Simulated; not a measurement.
# Effective band structure of Ca4Si7Ge (Si on 88 % of the Ge sites, one arrangement)

Aim: the bands of Ca4Si7Ge (Si on 88 % of the Ge sites, one arrangement) unfolded onto the small cell's zone, to see what the second element does to them.

Main program and level: unnamed code; DFT, PBE, plane-wave PAW, default files, scalar-relativistic, in the first sound run; inputs show where later runs differ.

The structure was built from a prototype and need not be the compound's stable phase.

## Step 1: The structure

It takes space group R3m (No. 160, trigonal). The conventional cell has a = 7.711 Å, b = 7.711 Å, c = 15.824 Å, α = 90.00°, β = 90.00°, γ = 120.00°. Nearest to Si lie 3 Si at 2.48 Å and 4 Ca at 3.05 to 3.19 Å. Nearest to Si lie 1 Ge at 2.48 Å and 2 Si at 2.48 Å and 4 Ca at 3.05 to 3.19 Å. Nearest to Ge lie 3 Si at 2.48 Å and 4 Ca at 3.05 to 3.19 Å. Ca has 7 Si at 3.05 to 3.19 Å and 1 Ge at 3.19 Å nearest. Nearest to Ca lie 7 Si at 3.05 to 3.19 Å and 1 Ge at 3.05 Å. It derives from CaGe2. How the cell was made: substitutional alloy; site: Ge; solute: Si; fraction 0.875; sites picked by the rule 'clustered', which a small cell need not show; lattice typed at the start. Farther neighbours are not listed.

## Step 2: Relaxation

Atoms near a foreign or missing neighbour move off the ideal sites, so they are relaxed first.

Contents of input.yaml:

```yaml
crystal:
  lattice:
    - [0.0, -4.4518328642, -5.2746504527]
    - [-3.8554003538, -2.2259164321, 5.2746504527]
    - [-3.8554003538, 2.2259164321, -5.2746504527]
  atoms:
    - { symbol: Si, position: [0.298524, 0.201476, 0.298524] }
    - { symbol: Si, position: [0.298524, 0.701476, 0.798524] }
    - { symbol: Si, position: [0.798524, 0.701476, 0.298524] }
    - { symbol: Si, position: [0.798524, 0.201476, 0.798524] }
    - { symbol: Ge, position: [0.701476, 0.798524, 0.701476] }
    - { symbol: Si, position: [0.701476, 0.298524, 0.201476] }
    - { symbol: Si, position: [0.201476, 0.298524, 0.701476] }
    - { symbol: Si, position: [0.201476, 0.798524, 0.201476] }
    - { symbol: Ca, position: [0.5, 0.0, 0.5] }
    - { symbol: Ca, position: [0.5, 0.5, 0.0] }
    - { symbol: Ca, position: [0.0, 0.5, 0.5] }
    - { symbol: Ca, position: [0.0, 0.0, 0.0] }
kpoints:
  mp_grid: { grid: [6, 6, 6] }
scf:
  occupations: { method: fermi_dirac, width: 0.05 }
  n_extra_bands: 14
hamiltonian:
  xc: pbe
  pseudopotentials: { kind: paw }
output:
  forces: true
relax:
  f_tol: 0.04
  max_steps: 40
```

The run is started by

```
dft run input.yaml --threads 4 --pin off --max-ram 12288MiB --backend cpu --events-out ev --progress --plain --runs-dir out
```

Numbers of over 12 decimals in the logs are rounded to 6 here.

What it wrote:

```text
scf.n_extra_bands = 14 over 41 filled bands (N_el = 82.0): the run solves 55 bands
Engine: dft, aarch64-unknown-linux-gnu
Pseudopotentials: kind: paw
Pseudopotential: Si, paw, valence charge 4, recommended cutoff 420 eV (normal), Si.paw
Pseudopotential: Ge, paw, valence charge 14, recommended cutoff 420 eV (normal), Ge.paw
Pseudopotential: Ca, paw, valence charge 10, recommended cutoff 420 eV (normal), Ca.paw
Functional definition: PBE
  parameter kappa = 0.804
  parameter beta = 0.066725
  exchange = pbe_x(kappa = kappa, mu = beta*pi^2/3)
  correlation = pbe_c(beta = beta)
Crystal: 12 atoms, lattice volume = 271.596 Å³
Basis set: ecut = 420 eV, 5333 PW (Γ), exchange–correlation on 96×96×96 points (8 copies of the dense FFT grid, shifted against one another)
Bands: 55, of which v1, the nominal top of the filled ones, is band 41 counted from 1 (40 counted from 0)
Symmetry: 6 space group operations
Space group: R3m (ITA 160), of the structure as read, at distance tolerance 6.5e-5 Å
k-points: 32 of 216 (time reversal used)
Non-local potential: Si, projectors of the file, l = 0: 2, l = 1: 2, l = 2: 2
Non-local potential: Ge, projectors of the file, l = 0: 2, l = 1: 2, l = 2: 3, l = 3: 1
Non-local potential: Ca, projectors of the file, l = 0: 3, l = 1: 2, l = 2: 2
PAW form: soft (Blöchl's): semilocal exchange-correlation on the pseudo side does not see the compensation charge
PAW one-centre angular grid: Si, 110 points (default); XC on 64 Gauss nodes
PAW one-centre angular grid: Ge, 590 points (default); XC on 64 Gauss nodes
PAW one-centre angular grid: Ca, 110 points (default); XC on 64 Gauss nodes
Initial density: superposition of atomic densities (neutral atoms: chi_scale 0, normalization atom), corrected by the library's trained network
Initial wavefunctions: pseudopotential atomic-orbital guess
Functional: x = pbe(κ = 0.804, μ = 0.219515), c = pbe(β = 0.066725)
SCF iter   1: F=—  HF=-16017.625517 eV  |F-HF|=—  |Δ(HF+E_count)|=         —  Δρ=1.56e-3  dr2=1.48e-2  ethr=1.77e-3  ⟨swp⟩=8.9  Hψ=8600  notcnv=0  defer=32
preconditioner: auto → Kerker (q_TF=auto, 2.235 Å⁻¹)  [metal: Δε(μ)=0.070 eV  Ē_g=6.612 eV  σ=0.050 eV  W_gap=0.33  n_scr=56 (ndim 8)  ℏωp=14.3 eV  f_vac=0.000  D(μ)=1.86/eV (n_scr^D=6)]
SCF iter   2: F=—  HF=-16017.626919 eV  |F-HF|=—  |Δ(HF+E_count)|=   1.40e-3  Δρ=1.03e-3  dr2=7.18e-3  ethr=1.80e-5  ⟨swp⟩=2.0  Hψ=2619  notcnv=0  defer=78
SCF iter   3: F=—  HF=-16017.626499 eV  |F-HF|=—  |Δ(HF+E_count)|=   4.20e-4  Δρ=2.38e-4  dr2=2.66e-4  ethr=8.76e-6  ⟨swp⟩=2.0  Hψ=2118  notcnv=0  defer=78
SCF iter   4: F=—  HF=-16017.626529 eV  |F-HF|=—  |Δ(HF+E_count)|=   2.98e-5  Δρ=1.25e-4  dr2=5.99e-5  ethr=3.24e-7  ⟨swp⟩=2.1  Hψ=2817  notcnv=0  defer=78
iter 5 did not close the SCF: its close was put off for the readings that it lacked (scf_convergence_deferred on its scf_iter line)
SCF iter   5: F=-16017.626526 eV  HF=-16017.626545 eV  |F-HF|=1.91e-5  |Δ(HF+E_count)|=   1.62e-5  Δρ=6.14e-5  dr2=1.28e-5  ethr=7.31e-8  ⟨swp⟩=2.0  Hψ=2788  notcnv=0  defer=78
SCF iter   6: F=-16017.626539 eV  HF=-16017.626539 eV  |F-HF|=4.07e-8  |Δ(HF+E_count)|=   6.20e-6  Δρ=1.32e-5  dr2=6.95e-7  ethr=1.56e-8  ⟨swp⟩=2.0  Hψ=5260  notcnv=0
SCF 1 converged in 6 iterations: F = -16017.626539 eV  dr2 = 6.95e-7
  greatest PAW one-centre occupation: 0.998 electrons in one spin orbital (limit 2), on the Ge atom at site 4 (counted from 0), in its partial waves of l = 2
relax step   1: F+E_penalty+E_count = -16017.62653859 eV  Δ(F+E_penalty+E_count) = +0.000e0 eV  max|allowed force component| = 9.422e-1 eV/Å  Δτ_max = 0.0000 Å  (6 SCF iters, dr2 threshold 4.00e-5 eV, accepted)
Initial density: handed on by an earlier stage of this run
Initial wavefunctions: those handed on with the density
iter 1 solved again at ethr=3.54e-5 eV; its pass at ethr=3.10e-3 eV (dr2=2.91e-2 eV) is discarded
SCF iter   1: F=—  HF=-16017.827027 eV  |F-HF|=—  |Δ(HF+E_count)|=         —  Δρ=2.92e-3  dr2=3.11e-2  ethr=3.54e-5  ⟨swp⟩=2.4  Hψ=6683  notcnv=0  defer=139
preconditioner: auto → Kerker (q_TF=auto, 2.235 Å⁻¹)  [metal: Δε(μ)=0.025 eV  Ē_g=6.714 eV  σ=0.050 eV  W_gap=0.12  n_scr=56 (ndim 8)  ℏωp=14.3 eV  f_vac=0.000  D(μ)=2.61/eV (n_scr^D=14)]
SCF iter   2: F=—  HF=-16017.822319 eV  |F-HF|=—  |Δ(HF+E_count)|=   4.71e-3  Δρ=1.73e-3  dr2=1.15e-2  ethr=3.54e-5  ⟨swp⟩=1.0  Hψ=1628  notcnv=0  defer=139
SCF iter   3: F=—  HF=-16017.820153 eV  |F-HF|=—  |Δ(HF+E_count)|=   2.17e-3  Δρ=2.36e-4  dr2=3.44e-4  ethr=1.41e-5  ⟨swp⟩=2.0  Hψ=2079  notcnv=0  defer=139
SCF iter   4: F=—  HF=-16017.820147 eV  |F-HF|=—  |Δ(HF+E_count)|=   5.32e-6  Δρ=9.77e-5  dr2=5.88e-5  ethr=4.19e-7  ⟨swp⟩=2.0  Hψ=2811  notcnv=0  defer=139
SCF iter   5: F=-16017.820135 eV  HF=-16017.820153 eV  |F-HF|=1.83e-5  |Δ(HF+E_count)|=   5.73e-6  Δρ=5.29e-5  dr2=1.11e-5  ethr=6.77e-8  ⟨swp⟩=4.0  Hψ=5129  notcnv=0
SCF 2 converged in 5 iterations: F = -16017.820135 eV  dr2 = 1.11e-5
relax step   2: F+E_penalty+E_count = -16017.82013486 eV  Δ(F+E_penalty+E_count) = -1.936e-1 eV  max|allowed force component| = 1.484e-1 eV/Å  Δτ_max = 0.0793 Å  (5 SCF iters, dr2 threshold 5.55e-5 eV, accepted)
SCF iter   1: F=—  HF=-16017.826711 eV  |F-HF|=—  |Δ(HF+E_count)|=         —  Δρ=1.20e-3  dr2=8.56e-3  ethr=2.80e-5  ⟨swp⟩=5.3  Hψ=4598  notcnv=0  defer=138
preconditioner: auto → Kerker (q_TF=auto, 2.235 Å⁻¹)  [metal: Δε(μ)=0.037 eV  Ē_g=6.697 eV  σ=0.050 eV  W_gap=0.18  n_scr=56 (ndim 8)  ℏωp=14.3 eV  f_vac=0.000  D(μ)=2.52/eV (n_scr^D=14)]
SCF iter   2: F=—  HF=-16017.825311 eV  |F-HF|=—  |Δ(HF+E_count)|=   1.40e-3  Δρ=6.82e-4  dr2=3.43e-3  ethr=1.04e-5  ⟨swp⟩=1.0  Hψ=2048  notcnv=0  defer=138
SCF iter   3: F=—  HF=-16017.824443 eV  |F-HF|=—  |Δ(HF+E_count)|=   8.68e-4  Δρ=1.46e-4  dr2=3.17e-4  ethr=4.18e-6  ⟨swp⟩=2.1  Hψ=2291  notcnv=0  defer=138
SCF iter   4: F=—  HF=-16017.824343 eV  |F-HF|=—  |Δ(HF+E_count)|=   9.97e-5  Δρ=8.92e-5  dr2=5.18e-5  ethr=3.86e-7  ⟨swp⟩=2.0  Hψ=2810  notcnv=0  defer=138
SCF iter   5: F=—  HF=-16017.824499 eV  |F-HF|=—  |Δ(HF+E_count)|=   1.56e-4  Δρ=4.81e-5  dr2=1.09e-5  ethr=6.31e-8  ⟨swp⟩=2.0  Hψ=2808  notcnv=0  defer=138
SCF iter   6: F=—  HF=-16017.824498 eV  |F-HF|=—  |Δ(HF+E_count)|=   1.40e-6  Δρ=1.42e-5  dr2=7.21e-7  ethr=1.33e-8  ⟨swp⟩=2.0  Hψ=2808  notcnv=0  defer=138
SCF iter   7: F=-16017.824498 eV  HF=-16017.824498 eV  |F-HF|=4.53e-9  |Δ(HF+E_count)|=   4.74e-7  Δρ=3.29e-6  dr2=4.74e-8  ethr=1.22e-10  ⟨swp⟩=3.0  Hψ=6120  notcnv=0
SCF 3 converged in 7 iterations: F = -16017.824498 eV  dr2 = 4.74e-8
relax step   3: F+E_penalty+E_count = -16017.82449817 eV  Δ(F+E_penalty+E_count) = -4.363e-3 eV  max|allowed force component| = 8.291e-2 eV/Å  Δτ_max = 0.0280 Å  (7 SCF iters, accepted)
[...]
relax step   4: F+E_penalty+E_count = -16017.82583176 eV  Δ(F+E_penalty+E_count) = -1.334e-3 eV  max|allowed force component| = 4.518e-2 eV/Å  Δτ_max = 0.0118 Å  (6 SCF iters, accepted)
SCF iter   1: F=—  HF=-16017.826249 eV  |F-HF|=—  |Δ(HF+E_count)|=         —  Δρ=2.10e-4  dr2=1.72e-4  ethr=3.47e-6  ⟨swp⟩=2.2  Hψ=3272  notcnv=0  defer=145
preconditioner: auto → Kerker (q_TF=auto, 2.235 Å⁻¹)  [metal: Δε(μ)=0.037 eV  Ē_g=6.693 eV  σ=0.050 eV  W_gap=0.18  n_scr=56 (ndim 8)  ℏωp=14.3 eV  f_vac=0.000  D(μ)=2.49/eV (n_scr^D=14)]
SCF iter   2: F=—  HF=-16017.826235 eV  |F-HF|=—  |Δ(HF+E_count)|=   1.42e-5  Δρ=1.35e-4  dr2=8.69e-5  ethr=2.10e-7  ⟨swp⟩=1.0  Hψ=2048  notcnv=0  defer=145
SCF iter   3: F=—  HF=-16017.826394 eV  |F-HF|=—  |Δ(HF+E_count)|=   1.59e-4  Δρ=2.42e-5  dr2=5.29e-6  ethr=1.06e-7  ⟨swp⟩=2.5  Hψ=2279  notcnv=0  defer=145
SCF iter   4: F=—  HF=-16017.826394 eV  |F-HF|=—  |Δ(HF+E_count)|=   6.45e-7  Δρ=1.17e-5  dr2=7.99e-7  ethr=6.46e-9  ⟨swp⟩=2.0  Hψ=2807  notcnv=0  defer=145
SCF iter   5: F=—  HF=-16017.826393 eV  |F-HF|=—  |Δ(HF+E_count)|=   2.86e-7  Δρ=5.54e-6  dr2=1.47e-7  ethr=9.75e-10  ⟨swp⟩=2.0  Hψ=2801  notcnv=0  defer=145
SCF iter   6: F=-16017.826393 eV  HF=-16017.826393 eV  |F-HF|=2.07e-10  |Δ(HF+E_count)|=   4.22e-8  Δρ=2.02e-6  dr2=1.74e-8  ethr=1.22e-10  ⟨swp⟩=4.0  Hψ=5174  notcnv=0
SCF 5 converged in 6 iterations: F = -16017.826393 eV  dr2 = 1.74e-8
relax step   5: F+E_penalty+E_count = -16017.82639341 eV  Δ(F+E_penalty+E_count) = -5.617e-4 eV  max|allowed force component| = 5.593e-3 eV/Å  Δτ_max = 0.0056 Å  (6 SCF iters, accepted)
SCF converged after 6 iterations
Free energy (F): -16017.826393 eV
Harris-Foulkes:  -16017.826393 eV  (|F-HF|=2.07e-10)
Internal energy: -16017.805298 eV  (E = F + TS)
E sigma→0 (E₀):  -16017.815846 eV
Entropy (-TS):   -0.021096 eV (-1.758 meV/atom)
Fermi energy:    7.555995 eV
--- Per-component energies (eV) ---
  E_band       = -667.110050
  E_kinetic    = 1506.203464
  E_local      = -6208.533233  (includes V_loc(G=0)·N_el)
  E_nonlocal   = 853.373605
  E_hartree    = 2423.873221
  E_xc         = -1012.349258
  E_vxc        = -1078.675627  (∫ρ·V_xc dr)
  E_paw        = -9041.613512  (= ΣΔE_a)
  E_vpaw       = -587.224912  (= ΣTr[D̂ρ^β])
  E_aug_tail   = 0.000305  (compensation charges beyond the density's cutoff)
  E_ewald      = -4538.759890
  E_smearing   = -0.021096  (= −TS)
  E_closure    = 0.000000  (closes the sum)
  Σ components = -16017.826393   (vs F -16017.826393, Δ=0.00e0)
--- Forces (eV/Å), atoms counted from 1 ---
  atom   1  Si     0.00000000     0.00000000     0.00276207
  atom   2  Si     0.00000000    -0.00204725     0.00163328
  atom   3  Si    -0.00177297     0.00102363     0.00163328
  atom   4  Si     0.00177297     0.00102363     0.00163328
  atom   5  Ge    -0.00000000    -0.00000000    -0.00559677
  atom   6  Si    -0.00000000    -0.00431224    -0.00180301
  atom   7  Si    -0.00373451     0.00215612    -0.00180301
  atom   8  Si     0.00373451     0.00215612    -0.00180301
  atom   9  Ca     0.00000000    -0.00000000     0.00284074
  atom  10  Ca     0.00000000     0.00250409     0.00015222
  atom  11  Ca     0.00216860    -0.00125204     0.00015222
  atom  12  Ca    -0.00216860    -0.00125204     0.00015222
  max |Σ_I F_I| component: 4.65e-5 eV/Å
--- Relaxed structure (5 steps of the walk, 5 accepted, 0 SCFs on fresh bases) ---
  F+E_penalty+E_count = -16017.82639341 eV   max|allowed force component| = 5.593e-3 eV/Å
  atoms:
    - { symbol: Si, position: [0.302908, 0.197092, 0.302908] }
    - { symbol: Si, position: [0.297039, 0.696138, 0.803862] }
    - { symbol: Si, position: [0.803862, 0.696138, 0.297039] }
    - { symbol: Si, position: [0.803862, 0.202961, 0.803862] }
    - { symbol: Ge, position: [0.699965, 0.800035, 0.699965] }
    - { symbol: Si, position: [0.697890, 0.303000, 0.197000] }
    - { symbol: Si, position: [0.197000, 0.303000, 0.697890] }
    - { symbol: Si, position: [0.197000, 0.802110, 0.197000] }
    - { symbol: Ca, position: [0.500473, -0.000473236, 0.500473] }
    - { symbol: Ca, position: [0.497986, 0.498993, 0.00100694] }
    - { symbol: Ca, position: [0.00100694, 0.498993, 0.497986] }
    - { symbol: Ca, position: [0.00100694, 0.00201355, 0.00100694] }
```

Run time: 41 s. Hardware: 4 threads of Arm Neoverse V1, shared host; peak memory 0.82 GiB.

Relaxation path:

```tsv
step	energy less that of the first step (eV)	largest force component (eV/Å)
1	0.0000	0.9422
2	-0.1936	0.1484
3	-0.1980	0.0829
4	-0.1993	0.0452
5	-0.1999	0.0056
```

Forces are held to the 6 operations that the run works with; a distortion that breaks them can't arise in this run.

The atoms that moved most (Å):

```tsv
atom	dx	dy	dz	length
Si1	0.000	0.000	-0.069	0.069
Si8	0.003	0.002	0.066	0.066
Si7	-0.003	0.002	0.066	0.066
Si6	0.000	-0.004	0.066	0.066
Si3	0.026	-0.015	-0.048	0.057
Si2	0.000	0.030	-0.048	0.057
Si4	-0.026	-0.015	-0.048	0.057
Ge5	0.000	0.000	0.024	0.024
```

Numbers from this step:

| Property | Result |
| --- | --- |
| free energy | -16017.8264 eV |
| energy at zero smearing | -16017.8158 eV |
| smearing term TS | 0.02110 eV |
| Fermi energy | 7.556 eV |
| symmetry operations | 6 |

The relaxation ends 17 meV an atom lower, with a largest force component of 0.0056 eV/Å.

[end of part 1 of 3]

[Logs are printed without paths, hosts, clocks, repeated set-up lines and the standing remarks that a program may print on its own settings, such as how far it seeks lower states.]

[Hosts, paths, dates, database ids (printed as entryN), source tags and the programs' standing remarks are cut or masked in the printed files.]

[Maps of the electrostatic potential energy from the program leave out the sawtooth potential of an applied field or a dipole correction, so their vacuum need not be flat; work functions include it.]
